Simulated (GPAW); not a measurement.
# Full monolayers on Hf(0001): dipole and work function

One adsorbate to each surface atom of Hf(0001). How do the overlayers move the work function, and does the slab's dipole account for it?

**Method.** GPAW 26.7.0, plane waves with PAW setups, PBE; 4 layers of Hf at the tabulated lattice constant, the lower ones held, adsorbate and upper ones relaxed in a 1×1 cell of 8.868 Å², a dipole layer in the vacuum. The dipole counts positive along the outward normal of the covered face; e/ε0 = 180.95 V Å.

The runs, one held back:

```tsv
adsorbate	height (Å)	dipole (e Å)	bare face (eV)	covered face (eV)
S	1.64	−0.0720	4.38	5.84
B	1.52	−0.0606	4.35	5.58
Si	2.21	−0.0379	4.37	5.13
O	0.93	−0.0042	4.41	4.48
OH	1.92	0.1381	4.35	?
```

**Question.** What is the work function of the face covered with OH?

**Working.** A layer of dipoles p on area A makes a potential step of −e p/(ε0 A), so the covered face lies below the bare one by 180.95 × 0.1381 / 8.868 = 2.82 eV, which gives 4.35 − 2.82 = 1.53 eV; the run gives 1.52 eV. Over the whole set the covered face runs from 5.84 eV (S) to 1.52 eV (OH), while the bare lower face stays between 4.35 and 4.41 eV. The agreement is built in: with a dipole layer the step equals the dipole term up to numerical noise, so it checks the arithmetic, not the physics.

Caveats: One starting site was tried for each adsorbate, and a full monolayer is often more than a real surface holds. 4 layers are thin, so the bare face feels the overlayer. No run was spin-polarised, so magnetic states weren't tested.

Measured cost of this study's runs, whether or not they are used above (GPAW, PBE, k-mesh 11×11), on shared hosts:

| run | formula | atoms | cutoff | hardware | wall time |
| --- | --- | --- | --- | --- | --- |
| relaxation | Hf4O | 5 | 500 eV | 1 thread of Arm Neoverse V2 | 27 min |
| whole script | Hf4O | 5 | 500 eV | 1 thread of Arm Neoverse V2 | 2 min |
| relaxation | Hf4S | 5 | 400 eV | 1 thread of Arm Neoverse V1 | 28 min |
| whole script | Hf4S | 5 | 400 eV | 1 thread of Arm Neoverse V1 | 5.3 min |
| relaxation | Hf4HO | 6 | 500 eV | 1 thread of Arm Neoverse V1 | 75 min |
| whole script | Hf4HO | 6 | 500 eV | 1 thread of Arm Neoverse V1 | 10 min |
| relaxation | Hf4B | 5 | 500 eV | 1 thread of Arm Neoverse V1 | 28 min |
| whole script | Hf4B | 5 | 500 eV | 1 thread of Arm Neoverse V1 | 3.6 min |
| relaxation | Hf4Si | 5 | 400 eV | 1 thread of Arm Neoverse V1 | 2.3 h |
| whole script | Hf4Si | 5 | 400 eV | 1 thread of Arm Neoverse V1 | 4.2 min |

[Logs are printed without paths, hosts, clocks, repeated set-up lines and the standing remarks that a program may print on its own settings, such as how far it seeks lower states.]
